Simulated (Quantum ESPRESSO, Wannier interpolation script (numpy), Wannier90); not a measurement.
# 1T NiTe2 monolayer: spin Hall conductivity from Wannier functions, part 2 of 2

How well does 1T NiTe2 monolayer turn a charge current into a spin current?

Quantum ESPRESSO and Wannier90; PBE, plane waves, spinors with spin–orbit coupling; Wannier interpolation.

So far. Step 3 (Relaxation): Over 10 geometries the lattice constant goes from 3.605 to 3.686 Å and the thickness between the outer atoms from 3.07 to 2.89 Å; the total force ends at 0.0072 eV/Å. Step 4 (The state with spin–orbit coupling): The run, held to time reversal, converged; its Fermi energy lies at 1.79 eV on this program's zero.

## (8) Wannier90

Level of this step: PBE plane-wave DFT on spinors with spin-orbit coupling, PseudoDojo norm-conserving fully relativistic potentials; Wannier functions (Wannier90).

The subspace is chosen for smoothness across the zone with the frozen states kept; with no localisation steps the functions are the projections of the trial orbitals on that subspace.

Contents of w.win:

```
num_wann = 28
num_bands = 94
exclude_bands = 1-28
dis_win_max = 19.58
dis_froz_max = 4.79
dis_num_iter = 100
dis_conv_tol = 1e-7
dis_mix_ratio = 0.8
num_iter = 0
conv_tol = 1e-6
conv_window = 4
num_print_cycles = 50
guiding_centres = true
spinors = true
spn_formatted = true
write_u_matrices = true
begin projections
f=-0.000000,-0.000000,0.500000:s;d
f=0.333333,0.666667,0.590297:s;p
f=0.666667,0.333333,0.409703:s;p
end projections
begin unit_cell_cart
ang
 3.68593800 0.00000000 0.00000000
 -1.84296900 3.19211595 0.00000000
 0.00000000 0.00000000 16.02000000
end unit_cell_cart
begin atoms_frac
Ni -0.00000000 -0.00000000 0.50000000
Te 0.33333333 0.66666667 0.59029700
Te 0.66666667 0.33333333 0.40970300
end atoms_frac
mp_grid = 4 4 1
begin kpoints
 0.0000000000 0.0000000000 0.0000000000
 0.0000000000 0.2500000000 0.0000000000
 0.0000000000 0.5000000000 0.0000000000
 ... (the rest of the uniform mesh)
end kpoints
```

Started as:

```
$ OMP_NUM_THREADS=1 mpirun -n 4 wannier90.x w > wannier90.out
```

The log of the run:

```text
[excerpt: banners, tables of k-points and intermediate centres left out]
                                    SYSTEM
                                    ------
                              Lattice Vectors (Ang)
                    a_1     3.685938   0.000000   0.000000
                    a_2    -1.842969   3.192116   0.000000
                    a_3     0.000000   0.000000  16.020000
                   Unit Cell Volume:     188.49038  (Ang^3)
                        Reciprocal-Space Vectors (Ang^-1)
                    b_1     1.704637   0.984172  -0.000000
                    b_2     0.000000   1.968345   0.000000
                    b_3     0.000000  -0.000000   0.392209
 *----------------------------------------------------------------------------*
 |   Site       Fractional Coordinate          Cartesian Coordinate (Ang)     |
 +----------------------------------------------------------------------------+
 | ni   1   0.00000   0.00000   0.50000   |    0.00000   0.00000   8.01000    |
 | te   1   0.33333   0.66667   0.59030   |   -0.00000   2.12808   9.45656    |
 | te   2   0.66667   0.33333   0.40970   |    1.84297   1.06404   6.56344    |
 *----------------------------------------------------------------------------*
                                ------------
                                K-POINT GRID
                                ------------
             Grid size =  4 x  4 x  1      Total points =   16
 *---------------------------------- MAIN ------------------------------------*
 |  Number of Wannier Functions               :                28             |
 |  Number of Objective Wannier Functions     :                28             |
[... cut ...]
 | Iter  Delta Spread     RMS Gradient      Spread (Ang^2)  |<-- CONV
 +--------------------------------------------------------------------+<-- CONV
 Initial State
      0     0.446E+02     0.0000000000       44.5604954856  <-- CONV
 Final State
  WF centre and spread    1  ( -0.000002,  0.000016,  8.010006 )     1.97627051
  WF centre and spread    2  ( -0.000002,  0.000024,  8.010006 )     1.97627051
  WF centre and spread    3  (  0.000000, -0.000000,  8.010000 )     0.56898994
  WF centre and spread    4  (  0.000000, -0.000000,  8.010000 )     0.56898995
  WF centre and spread    5  (  0.000000,  0.000000,  8.010000 )     0.55729825
  WF centre and spread    6  (  0.000000,  0.000000,  8.010000 )     0.55729825
  WF centre and spread    7  ( -0.000000, -0.000000,  8.010000 )     0.55729854
  WF centre and spread    8  ( -0.000000, -0.000000,  8.010000 )     0.55729854
  WF centre and spread    9  ( -0.000000,  0.000000,  8.010000 )     0.56610475
  WF centre and spread   10  ( -0.000000,  0.000000,  8.010000 )     0.56610475
  WF centre and spread   11  ( -0.000000,  0.000000,  8.010000 )     0.56610494
  WF centre and spread   12  ( -0.000000,  0.000000,  8.010000 )     0.56610494
  WF centre and spread   13  ( -0.000017,  2.128088,  9.427244 )     1.53483892
  WF centre and spread   14  ( -0.000017,  2.128088,  9.427244 )     1.53483891
  WF centre and spread   15  ( -0.000000,  2.128079,  9.469490 )     2.51359095
  WF centre and spread   16  ( -0.000000,  2.128080,  9.469490 )     2.51359020
  WF centre and spread   17  (  0.000019,  2.132209,  9.405172 )     2.34778207
  WF centre and spread   18  (  0.000019,  2.132209,  9.405171 )     2.34778393
  WF centre and spread   19  ( -0.000000,  2.123210,  9.405170 )     2.34787316
  WF centre and spread   20  ( -0.000000,  2.123210,  9.405171 )     2.34787190
  WF centre and spread   21  (  1.842986,  1.064029,  6.592756 )     1.53484049
  WF centre and spread   22  (  1.842986,  1.064029,  6.592756 )     1.53484050
  WF centre and spread   23  (  1.842969,  1.064040,  6.550510 )     2.51359226
  WF centre and spread   24  (  1.842969,  1.064041,  6.550511 )     2.51359301
  WF centre and spread   25  (  1.842950,  1.059908,  6.614827 )     2.34777913
  WF centre and spread   26  (  1.842950,  1.059908,  6.614826 )     2.34777727
  WF centre and spread   27  (  1.842969,  1.068911,  6.614834 )     2.34788384
  WF centre and spread   28  (  1.842969,  1.068912,  6.614835 )     2.34788509
  Sum of centres and spreads ( 14.743746, 25.536991,224.280018 )    44.56049552
         Spreads (Ang^2)       Omega I      =    31.106291990
        ================       Omega D      =     0.071150976
                               Omega OD     =    13.383052520
    Final Spread (Ang^2)       Omega Total  =    44.560495486
 Writing checkpoint file w.chk... done
 *---------------------------------------------------------------------------*
 |                               PLOTTING                                    |
 *---------------------------------------------------------------------------*
 All done: wannier90 exiting
```

Hardware: 4 MPI ranks of Arm Neoverse V2, shared host.

This step gave:

* gauge-invariant spread: 31.11 Å²
* diagonal spread: 0.07115 Å²
* off-diagonal spread: 13.38 Å²
* total spread: 44.56 Å²

## (9) Check of the interpolation

Before any sum the model is held against the path.

Contents of w.win:

```
(the same file with)
geninterp = true
```

Started as:

```
$ OMP_NUM_THREADS=1 postw90.x w > geninterp.out
```

The log of the run:

```text
[excerpt: banners, tables of k-points and intermediate centres left out]
                                    SYSTEM
                                    ------
                              Lattice Vectors (Ang)
                    a_1     3.685938   0.000000   0.000000
                    a_2    -1.842969   3.192116   0.000000
                    a_3     0.000000   0.000000  16.020000
                   Unit Cell Volume:     188.49038  (Ang^3)
                        Reciprocal-Space Vectors (Ang^-1)
                    b_1     1.704637   0.984172  -0.000000
                    b_2     0.000000   1.968345   0.000000
                    b_3     0.000000  -0.000000   0.392209
 *----------------------------------------------------------------------------*
 |   Site       Fractional Coordinate          Cartesian Coordinate (Ang)     |
 +----------------------------------------------------------------------------+
 | ni   1   0.00000   0.00000   0.50000   |    0.00000   0.00000   8.01000    |
 | te   1   0.33333   0.66667   0.59030   |   -0.00000   2.12808   9.45656    |
 | te   2   0.66667   0.33333   0.40970   |    1.84297   1.06404   6.56344    |
 *----------------------------------------------------------------------------*
 *-------------------------------- POSTW90 -----------------------------------*
 |  Number of Wannier Functions               :                28             |
 |  Number of electrons per state             :                 1             |
 |  Scissor shift applied to conduction bands :             0.000             |
 |  Number of valence bands                   :       not defined             |
 |  Fermi energy (eV)                         :             0.000             |
 |  Output verbosity (1=low, 5=high)          :                 1             |
[... cut ...]
 *----------------------------------------------------------------------------*
 *----------------------------------------------------------------------------*
 *------------------------Generic Band Interpolation--------------------------*
 |  Compute Properties at given k-points      :                 T             |
 |  Calculate band gradients                  :                 F             |
 |  Write data into a single file             :                 T             |
 *----------------------------------------------------------------------------*
 *---------------------------------- K-MESH ----------------------------------*
 +----------------------------------------------------------------------------+
 |                    Distance to Nearest-Neighbour Shells                    |
 |                    ------------------------------------                    |
 |          Shell             Distance (Ang^-1)          Multiplicity         |
 |          -----             -----------------          ------------         |
 +----------------------------------------------------------------------------+
 | The b-vectors are chosen automatically                                     |
 | The following shells are used:                       1,  2                 |
 +----------------------------------------------------------------------------+
 |                        Shell   # Nearest-Neighbours                        |
 |                        -----   --------------------                        |
 |                          1               2                                 |
 |                          2               6                                 |
 +----------------------------------------------------------------------------+
 | Completeness relation is fully satisfied [Eq. (B1), PRB 56, 12847 (1997)]  |
 +----------------------------------------------------------------------------+
 |                  b_k Vectors (Ang^-1) and Weights (Ang^2)                  |
 |                  ----------------------------------------                  |
 |            No.         b_k(x)      b_k(y)      b_k(z)        w_b           |
 |            ---        --------------------------------     --------        |
 +----------------------------------------------------------------------------+
 |                           b_k Directions (Ang^-1)                          |
 |                           -----------------------                          |
 |            No.           x           y           z                         |
 |            ---        --------------------------------                     |
 +----------------------------------------------------------------------------+
 Reading restart information from file w.chk :
 written on   at 23:59:15 ... done
 *---------------------------------------------------------------------------*
 |                      Generic Band Interpolation routines                  |
 *---------------------------------------------------------------------------*
 |                                All done.                                  |
 *---------------------------------------------------------------------------*
 *===========================================================================*
 *===========================================================================*
 All done: postw90 exiting
```

Wannier model against the run's bands. Electronic bands along the path, in eV, zero at the Fermi level; # counts the bands kept:

```
  point    #15    #16    #17    #18   #19   #20   #21   #22
      Γ   0.40   0.40   1.06   1.06  1.51  1.51  2.08  2.08
halfway  -1.15  -1.15  -0.45  -0.45  0.10  0.10  1.49  1.49
      M  -1.91  -1.91  -1.71  -1.71  0.59  0.59  1.30  1.30
halfway  -1.78  -1.78  -1.60  -1.60  0.29  0.29  0.64  0.65
      K  -1.73  -1.73  -1.62  -1.62  0.20  0.20  0.37  0.38
halfway  -1.50  -1.50  -0.62  -0.61  0.30  0.30  0.86  0.86
      Γ   0.40   0.40   1.06   1.06  1.51  1.51  2.08  2.08
```

The same for DFT:

```csv
point,#15,#16,#17,#18,#19,#20,#21,#22
Γ,0.40,0.40,1.06,1.06,1.51,1.51,2.08,2.08
M,-1.91,-1.91,-1.71,-1.71,0.59,0.59,1.30,1.30
K,-1.68,-1.68,-1.59,-1.59,0.08,0.08,0.18,0.18
Γ,0.40,0.40,1.06,1.06,1.51,1.51,2.08,2.08
```

Read from the output:

| Item | Value |
| --- | --- |
| miss along the path near the Fermi energy, r.m.s. | 0.0755 eV |
| miss along the path near the Fermi energy, largest | 0.2074 eV |

## (10) Sums over the zone

Now the model is summed over the zone. Several meshes show the convergence; the finer ones use the symmetry of the state to skip equivalent points.

A script takes Wannier90's subspace and gauge as they are, with no iterations of its own, and reads the exact spin matrices. Pairs of states closer than 0.02 eV are damped in the spin and orbital sums (the key broadening serves the optics alone). Meshes are rounded to multiples of the Wannier mesh, and the results are averaged over the point group, which imposes its zeros and equalities. The cell holds 16.0 Å along the normal, vacuum included. Logs give S/cm of that cell; tables and results give the sheet's conductance, and components with a current or field along the normal have no meaning.

Contents of berry.in:

```
seed = w
model = wannier90
reduce_mesh = true
fermi_energy = 1.79477
temperature = 100
threads = 4
electrons = 22
meshes = 52 52 1  108 108 1  164 164 1
outer_window = -11.79 19.58
frozen_window = -11.79 4.79
broadening = 0.05
```

Started as:

```
$ python berry.py berry.in
```

The log of the run:

```text
Wannier interpolation of Berry-phase quantities

 bands 94, functions 28, k-points 16 (4 4 1), neighbours 8
 states in the outer window: 80 to 92; frozen: 26 to 26
 subspace: Omega_I = 31.1063 A^2 [...]; least singular value of the projections 4.36e-01; [...]; share on the trial orbitals 0.9430
 total spread 44.5605 A^2
   n      centre (A)                     spread (A^2)
   1    0.0000    0.0000    8.0100     1.9763
   2    0.0000    0.0000    8.0100     1.9763
   3    0.0000    0.0000    8.0100     0.5690
   4    0.0000    0.0000    8.0100     0.5690
   5    0.0000    0.0000    8.0100     0.5573
   6    0.0000    0.0000    8.0100     0.5573
[...]
sums are averaged over 24 operations of the point group (12 with time reversal)
 Fermi level of the model for 22 electrons at 100 K: 1.7991 eV (+4 meV from the typed one)
 model ready after 1 s

 anomalous Hall conductivity at the Fermi level (S/cm)
   mesh            T = 0: yz          zx          xy    |  T: yz          zx          xy       seconds   points summed
   52   52    1          0.0         0.0         0.0  |         0.0         0.0         0.0       1.0      2704
  108  108    1          0.0         0.0         0.0  |         0.0         0.0         0.0       0.5      1200
  164  164    1          0.0         0.0         0.0  |         0.0         0.0         0.0       1.0      2576
 mesh 52 52 1: spin Hall z:xy x:yz y:zx     -52.8      11.5      15.9; orbital    -403.2    -112.3    -184.4; Nernst   0.000   0.000   0.000
 mesh 108 108 1: spin Hall z:xy x:yz y:zx     -52.3      11.4      15.7; orbital    -405.6    -112.1    -184.5; Nernst   0.000   0.000   0.000
 mesh 164 164 1: spin Hall z:xy x:yz y:zx     -52.9      11.4      15.6; orbital    -409.2    -112.1    -184.7; Nernst   0.000   0.000   0.000
 largest part removed by the averaging on the shifted mesh 52 52 1 (noise of model and mesh): ahc 0, shc 2, ohc 3

 at the Fermi level, T = 100 K: states below 21.999, density of states 1.762 /eV a cell
[...]
plasma energies xx yy zz (eV):    3.222    3.222    0.000
[...]
spin Hall conductivity ((hbar/e) S/cm); rows current, columns field
   x       -46.2        0.0        0.0
             0.0       46.2       11.4
             0.0      -15.6        0.0
   y         0.0       46.2      -11.4
            46.2        0.0        0.0
            15.6        0.0        0.0
   z         0.0      -52.9        0.0
            52.9        0.0        0.0
             0.0        0.0        0.0
 orbital (atom-centred) Hall conductivity ((hbar/e) S/cm); rows current, columns field
   x        45.8        0.0        0.0
             0.0      -45.8     -112.1
             0.0      184.7        0.0
   y         0.0      -45.8      112.1
           -45.8        0.0        0.0
          -184.7        0.0        0.0
   z         0.0     -409.2        0.0
           409.2        0.0        0.0
             0.0        0.0        0.0
[...]
done after 3 s
```

It took 3.6 s on 4 threads; peak memory 0.14 GiB.

The model misses the run's bands near the Fermi energy by more than 50 meV r.m.s. or 400 meV, so its sums are not taken as properties.

Read from the output:

```
least singular value of the projections            : 0.436
miss along the path near the Fermi energy, r.m.s.  : 0.0755 eV
miss along the path near the Fermi energy, largest : 0.2074 eV
```

## (11) Results

* Hall conductivities: none obtained

In words: No Hall value is taken from this chain: the model missed its limits, as told above.

[Logs and program files are shortened in this print: banners, set-up blocks, solver, clock and traceback lines can be left out without a mark of their own.]

[Logs are printed without paths, hosts, clocks, repeated set-up lines and the standing remarks that a program may print on its own settings, such as how far it seeks lower states.]

[Hosts, paths, dates, database ids (printed as entryN), source tags and the programs' standing remarks are cut or masked in the printed files.]

[Where a cell is said to come from a database of computed structures, the database is the Materials Project.]

[Lattice constants of own cells that a recipe calls measured were typed without a cited source.]

[This study's Quantum ESPRESSO runs used version 7.5.]
